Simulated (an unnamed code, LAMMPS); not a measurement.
# Glassy 69SiO2-19Al2O3-6SrO-6Li2O (mol %) (106 atoms): a short ab initio trajectory, part 2 of 2

How do the atoms of glassy 69SiO2-19Al2O3-6SrO-6Li2O (mol %) (106 atoms) move, and what local order do they keep?

unnamed code; Kohn-Sham DFT, PBE, PAW (set soft_2), plane waves.

The cell: 22 Si, 12 Al, 2 Sr, 4 Li and 66 O. The quench rate of 50 K/ps far exceeds what a furnace or splat quench reaches. The network of bonds at the start is that of the classical potential that made the cell. The Brillouin zone is sampled at Γ only, in a cell whose shortest periodic width is 11 Å.

So far, density (g/cm³): step 5 (local order late in the run) 2.72.

### Step 6. Single point at the last frame

The last frame is solved once more, with the analyses that the dynamics left out.

Contents of input.yaml:

```yaml
crystal:
  lattice:
    - [11.0396, 0.0, 0.0]
    - [0.0, 11.0396, 0.0]
    - [0.0, 0.0, 11.0396]
  atoms:
    - { symbol: Si, position: [0.76509, 0.43332, 0.01585] }
    - { symbol: Si, position: [0.02594, 0.9558, 0.63113] }
    - { symbol: Si, position: [0.12224, 0.0652, 0.27658] }
    - { symbol: Si, position: [0.69353, 0.27897, 0.58898] }
    - { symbol: Si, position: [0.99025, 0.65129, 0.29377] }
    - { symbol: Si, position: [0.46055, 0.21613, 0.06693] }
    - { symbol: Si, position: [0.56874, 0.91398, 0.44097] }
    - { symbol: Si, position: [0.32613, 0.30743, 0.76275] }
    - { symbol: Si, position: [0.24447, 0.4006, 0.11682] }
    - { symbol: Si, position: [0.35056, 0.0644, 0.89134] }
    - { symbol: Si, position: [0.07035, 0.24386, 0.63454] }
    - { symbol: Si, position: [0.59182, 0.52642, 0.20269] }
    - { symbol: Si, position: [0.16383, 0.59345, 0.52575] }
    - { symbol: Si, position: [0.42671, 0.21189, 0.53388] }
    - { symbol: Si, position: [0.96673, 0.84855, 0.8629] }
    - { symbol: Si, position: [0.24351, 0.53972, 0.89986] }
    - { symbol: Si, position: [0.78929, 0.62086, 0.83202] }
    - { symbol: Si, position: [0.99096, 0.40524, 0.16997] }
    - { symbol: Si, position: [0.52766, 0.93382, 0.72342] }
    - { symbol: Si, position: [0.64528, 0.56144, 0.62301] }
    - { symbol: Si, position: [0.55198, 0.79554, 0.08553] }
    - { symbol: Si, position: [0.65579, 0.23016, 0.86336] }
    - { symbol: Al, position: [0.34683, 0.52985, 0.33391] }
    - { symbol: Al, position: [0.72298, 0.67263, 0.40004] }
    - { symbol: Al, position: [0.40712, 0.73417, 0.58316] }
    - { symbol: Al, position: [0.73216, 0.96608, 0.92993] }
    - { symbol: Al, position: [0.90791, 0.22558, 0.38963] }
    - { symbol: Al, position: [0.3234, 0.82271, 0.24142] }
    - { symbol: Al, position: [0.20864, 0.31909, 0.39] }
    - { symbol: Al, position: [0.61814, 0.17656, 0.33058] }
    - { symbol: Al, position: [0.01569, 0.46785, 0.74408] }
    - { symbol: Al, position: [0.08701, 0.85945, 0.10693] }
    - { symbol: Al, position: [0.28797, 0.967, 0.48187] }
    - { symbol: Al, position: [0.31293, 0.80991, 0.95781] }
    - { symbol: Sr, position: [0.96117, 0.19247, 0.92782] }
    - { symbol: Sr, position: [0.86316, 0.92141, 0.33641] }
    - { symbol: Li, position: [0.91467, 0.62039, 0.59093] }
    - { symbol: Li, position: [0.51683, 0.0222, 0.18148] }
    - { symbol: Li, position: [0.77734, 0.86027, 0.66902] }
    - { symbol: Li, position: [0.21288, 0.79117, 0.7308] }
    - { symbol: O, position: [0.87704, 0.70478, 0.36771] }
    - { symbol: O, position: [0.67056, 0.20836, 0.7134] }
    - { symbol: O, position: [0.75571, 0.62504, 0.54697] }
    - { symbol: O, position: [0.988, 0.31545, 0.72692] }
    - { symbol: O, position: [0.2311, 0.94596, 0.33185] }
    - { symbol: O, position: [0.67799, 0.55032, 0.31284] }
    - { symbol: O, position: [0.84795, 0.76011, 0.82383] }
    - { symbol: O, position: [0.89139, 0.37389, 0.05949] }
    - { symbol: O, position: [0.77207, 0.16202, 0.32351] }
    - { symbol: O, position: [0.78427, 0.57027, 0.96955] }
    - { symbol: O, position: [0.66189, 0.81148, 0.38158] }
    - { symbol: O, position: [0.19561, 0.19733, 0.27824] }
    - { symbol: O, position: [0.99539, 0.54727, 0.19273] }
    - { symbol: O, position: [0.34777, 0.30389, 0.07252] }
    - { symbol: O, position: [0.42281, 0.86029, 0.4596] }
    - { symbol: O, position: [0.57762, 0.22626, 0.49937] }
    - { symbol: O, position: [0.36824, 0.29506, 0.43614] }
    - { symbol: O, position: [0.56855, 0.03061, 0.35004] }
    - { symbol: O, position: [0.95499, 0.3436, 0.28947] }
    - { symbol: O, position: [0.10929, 0.34741, 0.09067] }
    - { symbol: O, position: [0.90118, 0.90442, 0.56654] }
    - { symbol: O, position: [0.87807, 0.53521, 0.75488] }
    - { symbol: O, position: [0.03265, 0.78631, 0.97946] }
    - { symbol: O, position: [0.05116, 0.85972, 0.74919] }
    - { symbol: O, position: [0.00731, 0.07927, 0.36853] }
    - { symbol: O, position: [0.33019, 0.43214, 0.83323] }
    - { symbol: O, position: [0.23001, 0.43551, 0.26117] }
    - { symbol: O, position: [0.07429, 0.54584, 0.62648] }
    - { symbol: O, position: [0.89282, 0.97653, 0.90229] }
    - { symbol: O, position: [0.37379, 0.07875, 0.54085] }
    - { symbol: O, position: [0.08351, 0.61817, 0.40816] }
    - { symbol: O, position: [0.32527, 0.68083, 0.31353] }
    - { symbol: O, position: [0.6591, 0.60018, 0.76685] }
    - { symbol: O, position: [0.20781, 0.29041, 0.66887] }
    - { symbol: O, position: [0.52647, 0.24894, 0.93754] }
    - { symbol: O, position: [0.47594, 0.85304, 0.20083] }
    - { symbol: O, position: [0.1478, 0.92051, 0.55715] }
    - { symbol: O, position: [0.71754, 0.35655, 0.89893] }
    [... 22 atom lines left out ...]
    - { symbol: O, position: [0.27301, 0.52009, 0.03821] }
    - { symbol: O, position: [0.26705, 0.68005, 0.86428] }
    - { symbol: O, position: [0.66648, 0.88823, 0.05953] }
    - { symbol: O, position: [0.02159, 0.77896, 0.22082] }
    - { symbol: O, position: [0.47207, 0.48166, 0.26697] }
    - { symbol: O, position: [0.03445, 0.09918, 0.65824] }
kpoints:
  mp_grid: { grid: [1, 1, 1] }
hamiltonian:
  xc: pbe
scf:
  occupations: { method: fermi_dirac, width: 0.025 }
output:
  forces: true
  stress: true
  populations: true
  dos:
    method: { smearing: { sigma: 0.08 } }
    de: 0.1
    projected: { site_lists: { Al: [Al], Li: [Li], O: [O], Si: [Si], Sr: [Sr] } }
  eigenvalues: true
  write_density: true
  write_potential: true
  volumetric_format: npy
  elf: true
```

Run with:

```bash
dft run input.yaml --threads 4 --pin off --max-ram 8192MiB --backend cpu --events-out ev --progress --plain --runs-dir out
```

Elapsed: 21 s, on 4 threads of Arm Neoverse V2, shared host; peak memory 1.8 GiB; 79 s of CPU time.

Read from the output:

```yaml
free_energy: -65917.1782 eV
free_energy_per_atom: -621.8602 eV/atom
scf_cycles: 9
pressure: 1.647 GPa
r_m_s_force_component: 1.033 eV/Å
longest_force: 4.301 eV/Å
fermi_energy: 5.756 eV
spacing_of_highest_filled_and_lowest_empty_level: 3.697 eV
spilling_of_the_projection: 0.01189
```

Neighbours are counted within 2.16 Å (O-Si), 2.48 Å (O-Al), 2.58 Å (O-Li), 3.05 Å (O-Sr), the cutoffs taken from the dynamics.

Length of the force by element and coordination:

```csv
element,coordination,atoms,mean length of the force (eV/Å),spread,least,most
Al,all,12,1.63,0.956,0.513,2.91
Al,4,10,1.84,0.903,0.583,2.91
Al,5,2,0.546,0.033,0.513,0.579
Li,all,4,0.401,0.27,0.118,0.818
Li,3,1,0.214,0,0.214,0.214
Li,4,2,0.637,0.181,0.456,0.818
Li,6,1,0.118,0,0.118,0.118
O,all,66,1.48,0.722,0.281,3.59
O,2,32,1.61,0.737,0.281,3.59
O,3,34,1.35,0.683,0.312,3.11
Si,all,22,2.10,0.952,0.421,4.30
Sr,all,2,0.442,0.0039,0.438,0.446
Sr,5,1,0.438,0,0.438,0.438
Sr,6,1,0.446,0,0.446,0.446
```

Löwdin charges by element and coordination (they lack the spilled electrons, 0.062 e an atom on average):

```csv
element,coordination,atoms,mean charge (e),spread,least,most
Al,all,12,1.34,0.0188,1.30,1.37
Al,4,10,1.34,0.0136,1.33,1.37
Al,5,2,1.31,0.0116,1.30,1.32
Li,all,4,0.829,0.0181,0.803,0.851
Li,3,1,0.851,0,0.851,0.851
Li,4,2,0.820,0.0173,0.803,0.837
Li,6,1,0.823,0,0.823,0.823
O,all,66,-0.826,0.0484,-0.988,-0.752
O,2,32,-0.803,0.0316,-0.888,-0.765
O,3,34,-0.849,0.0509,-0.988,-0.752
Si,all,22,1.73,0.0327,1.65,1.77
Sr,all,2,1.85,0.008,1.85,1.86
Sr,5,1,1.85,0,1.85,1.85
Sr,6,1,1.86,0,1.86,1.86
```

Density of states as counts of states in windows of 1 eV (from the Fermi level), total and the larger projections:

```csv
from (eV),to (eV),total,O p,Si p
-14,-12,0.0,0.0,0.0
-12,-11,4.0,2.7,0.2
-11,-10,12.5,8.4,0.6
-10,-9,15.3,10.7,1.2
-9,-8,28.2,20.9,3.3
-8,-7,34.8,26.8,4.4
-7,-6,48.5,38.6,4.6
-6,-5,59.0,50.9,2.7
-5,-4,73.7,67.7,1.7
-4,-3,76.5,72.4,1.1
-3,-2,41.1,39.4,0.4
-2,-1,2.5,2.4,0.0
-1,1,0.0,0.0,0.0
1,2,1.9,0.1,0.0
2,3,0.1,0.0,0.0
3,4,13.6,1.6,1.5
4,5,25.4,2.6,4.2
```

The curve was stored every 0.100 eV, coarse against its broadening of 0.08 eV, so these counts are rough.

Between -26 and -14 eV lie 144 more states.

The levels nearest the highest filled one (over half full), pooled over k-points and spins:

```csv
level less the highest filled one (eV),occupation
-0.548,2
-0.515,2
-0.472,2
-0.415,2
-0.230,2
0,2
3.70,0
4.94,0
5.17,0
5.40,0
5.45,0
5.58,0
```

Valence density in the ac plane at fractional y = 0.208, with atoms of Si and Al and Sr and O within 0.2 Å of it. It is the smooth field of the valence electrons, not physical close to the nuclei.

Values in e/Å³, 13 rows by 16 columns, each cell a mean:
```
1.4 0.1 0.0 0.1 0.3 0.2 0.1 0.7 2.5 1.0 0.3 0.5 0.4 0.2 1.3 2.3
0.9 0.1 0.0 0.6 4.2 2.0 0.2 0.3 0.9 0.6 0.2 0.5 0.4 0.1 0.9 1.8
0.1 0.0 0.0 0.3 1.7 1.0 0.1 0.1 0.1 0.2 0.8 0.6 0.1 0.0 0.1 0.2
0.2 0.2 0.2 0.2 0.2 0.2 0.3 0.3 0.1 0.4 4.5 3.2 0.2 0.0 0.0 0.1
0.3 0.3 0.3 0.4 0.2 0.1 0.5 0.6 0.1 0.2 1.3 1.0 0.2 0.1 0.0 0.1
0.3 0.5 0.2 0.1 0.1 0.2 0.3 0.3 0.6 1.2 0.5 0.2 0.4 0.5 0.2 0.1
0.6 1.1 0.3 0.1 0.1 0.3 0.4 0.3 1.8 4.6 0.9 0.2 0.3 0.6 0.2 0.1
0.3 0.3 0.2 0.1 0.1 0.3 0.3 0.1 0.3 0.7 0.3 0.2 0.3 0.3 0.1 0.1
0.1 0.1 0.9 1.8 0.3 0.1 0.1 0.0 0.1 0.1 0.1 0.7 2.0 0.8 0.1 0.1
0.0 0.2 2.2 4.4 0.6 0.0 0.0 0.1 0.8 0.7 0.2 0.3 0.7 0.3 0.1 0.1
0.0 0.0 0.2 0.3 0.1 0.0 0.1 0.6 4.4 2.8 0.2 0.0 0.0 0.0 0.0 0.0
0.0 0.0 0.0 0.0 0.1 0.2 0.3 0.3 1.0 0.5 0.1 0.0 0.0 0.0 0.0 0.0
0.2 0.0 0.0 0.0 0.1 0.2 0.3 0.3 0.5 0.2 0.0 0.1 0.1 0.0 0.2 0.4
```
Columns run along a (11.0 Å), rows up along c (11.0 Å). Atoms in or near the plane, at fractional coordinates: Si at (0.46, 0.07), Si at (0.43, 0.53), Al at (0.91, 0.39), Sr at (0.96, 0.93), O at (0.67, 0.71), O at (0.20, 0.28), O at (0.54, 0.18), O at (0.29, 0.86).

ELF in the ac plane at fractional y = 0.208, with atoms of Si and Al and Sr and O within 0.2 Å of it. It is the smooth field of the valence electrons, not physical close to the nuclei.

Ten even steps from '_' (0.00) to '@' (0.85), each cell a mean:
```
@@%%--______..::::..______::**@@@@%%##--..--++****::__**@@%%%%
@@@@++____::++%%%%%%**::__::##@@@@@@%%++::++####**--..##@@==--
@@%%==____==%%@@@@%%@@**::..++%%@@@@%%--..==****++--..**@@%%%%
**::______--%%@@%%**%%##::__..--====--......::--::..__::**%%##
____________--##%%@@%%++..________..--**##**==::__________....
......________..--++==::..::..____..**@@@@@@%%**::________....
::::....::====--::....--++####==__..##@@**++@@%%==________....
::::::::==######==....==##%%%%##..__++@@%%%%@@##::__________..
::::::..--**####==____--**%%%%++..__..++##%%**--......______..
::::::::::::----..__..::==++==::::------::::::--++****==..__..
--++##**==..________......::..++%%%%%%%%**::--**%%%%@@##--____
++%%@@%%##--______..::::......%%@@####@@%%--::++##%%@@%%==__::
**%%@@@@##--..__..::==****==::++%%%%%%@@**..__..--++##**::..--
--++**++--........--++####++::::++%%@@%%==........::::______::
......__..--==--....--++**==..__::++**--..--**######==______..
..____..++%%@@%%++..__..::..______________##@@@@@@@@%%::____..
____..++%%%%##@@%%==__________::====..____##@@@@@@@@##::__....
____..**@@%%##@@@@**..____..--##%%@@%%==..==##%%%%%%==..__..__
____..==##@@@@@@##--______::##@@%%%%@@%%::__::==++==..________
________::==++==..______..--##@@****@@%%==______..____________
__________________..::--::::**@@@@@@@@##--____________________
________________..--====--....--****++::______________________
________________..::--==::..::..::::..____________________..::
##--________________........--**%%**==..__..::----..__::**%%%%
```
Columns run along a (11.0 Å), rows up along c (11.0 Å). Atoms in or near the plane, at fractional coordinates: Si at (0.46, 0.07), Si at (0.43, 0.53), Al at (0.91, 0.39), Sr at (0.96, 0.93), O at (0.67, 0.71), O at (0.20, 0.28), O at (0.54, 0.18), O at (0.29, 0.86).

Mean Löwdin charges: Al +1.34, Li +0.83, O -0.83, Si +1.73, Sr +1.85 e (they miss 1.2 % of the electrons, so they add up to more than the cell's charge).

A closer look about Al27, which has 5 bonded neighbours where the commonest count for Al is 4: 15 atoms, nearest first, numbered in the order of the input, with positions taken from that point.

```csv
atom,x,y,z,distance (Å),bonds,Löwdin charge (e),Fx,Fy,Fz (eV/Å)
Al27,0.00,0.00,0.00,0.00,5,1.30,0.17,-0.13,0.54
O59,0.52,1.30,-1.11,1.79,2,-0.82,-0.39,-1.56,1.86
O49,-1.50,-0.70,-0.73,1.81,3,-0.93,0.76,0.08,-0.03
O91,-0.91,0.56,1.56,1.89,2,-0.80,0.33,-0.72,-0.88
O65,1.10,-1.62,-0.23,1.97,3,-0.89,-0.62,0.27,-0.06
O98,1.80,0.46,1.07,2.15,3,-0.77,0.18,0.85,0.10
Si3,2.37,-1.77,-1.25,3.21,4,1.65,1.86,1.74,1.88
Si11,1.79,0.20,2.70,3.25,4,1.71,1.72,-1.32,-1.77
Si18,0.92,1.98,-2.42,3.26,4,1.75,0.44,-0.85,-2.25
Si4,-2.37,0.59,2.20,3.29,4,1.76,-0.41,1.62,-0.16
Al30,-3.20,-0.54,-0.65,3.31,4,1.35,0.55,0.51,-0.06
O52,3.18,-0.31,-1.23,3.42,2,-0.81,-0.47,-1.63,0.44
Sr36,-0.49,-3.36,-0.59,3.44,6,1.86,0.08,0.43,0.10
Al29,3.32,1.03,0.00,3.48,5,1.32,0.41,-0.20,0.24
O106,1.40,-1.40,2.97,3.56,2,-0.80,-0.14,1.29,1.18
```

The column of bonds counts only the pairs O-Si within 2.16 Å, O-Al within 2.48 Å, O-Li within 2.58 Å, O-Sr within 3.05 Å; other neighbours, such as metal atoms beside each other in a compound, aren't counted, and periodic images can show an atom twice.

### Step 7. What came out

```json
{"mean temperature, second half": "474.2 K", "temperature swing, second half": "23.11 K", "slope of the conserved energy against time, by least squares": "-0.0089 meV/atom/ps", "free energy per atom": "-621.8602 eV/atom", "pressure": "1.647 GPa", "r.m.s. force component": "1.033 eV/Å", "gap (highest filled to lowest empty level)": "3.697 eV", "wall time of the 3 DFT runs": "32 min"}
```

Over the second half of 320 fs the temperature averages 474 K with swings of 23 K r.m.s. The conserved energy stays within 0.14 meV/atom, peak to peak. The mean temperature of 474 K lies well off the 300 K of the input: without a thermostat, the energy that the start releases heats the cell. The count of bonds goes from 163 in the first frame to 166 in the last, by one set of cutoffs: 1 pairs passed out of them and 4 came within. The run spans 0.32 ps, too short for its means to be equilibrium values. With the cutoffs above, 83 % of Al atoms have 4, 50 % of Li atoms have 4, 52 % of O atoms have 3 and all Si atoms have 4 bonded neighbours. 88 % of the oxygens bridge two formers (Si and Al) and 2 % are non-bridging; 11 % join three.

The highest filled and lowest empty levels differ by 3.70 eV (at Γ alone); a semilocal functional tends to put such gaps too low. In a disordered cell it changes from sample to sample, and tail or defect levels can set it.

**Limits.** The network of bonds at the start is that of the classical potential that made the cell; in DFT 1 of its 163 bonded pairs passed out of the cutoffs and 4 came within them. The pressure of 1.6 GPa is that of one thermal frame at a volume set beforehand, without the kinetic term.

[Logs are printed without paths, hosts, clocks, repeated set-up lines and the standing remarks that a program may print on its own settings, such as how far it seeks lower states.]

[Hosts, paths, dates, database ids (printed as entryN), source tags and the programs' standing remarks are cut or masked in the printed files.]
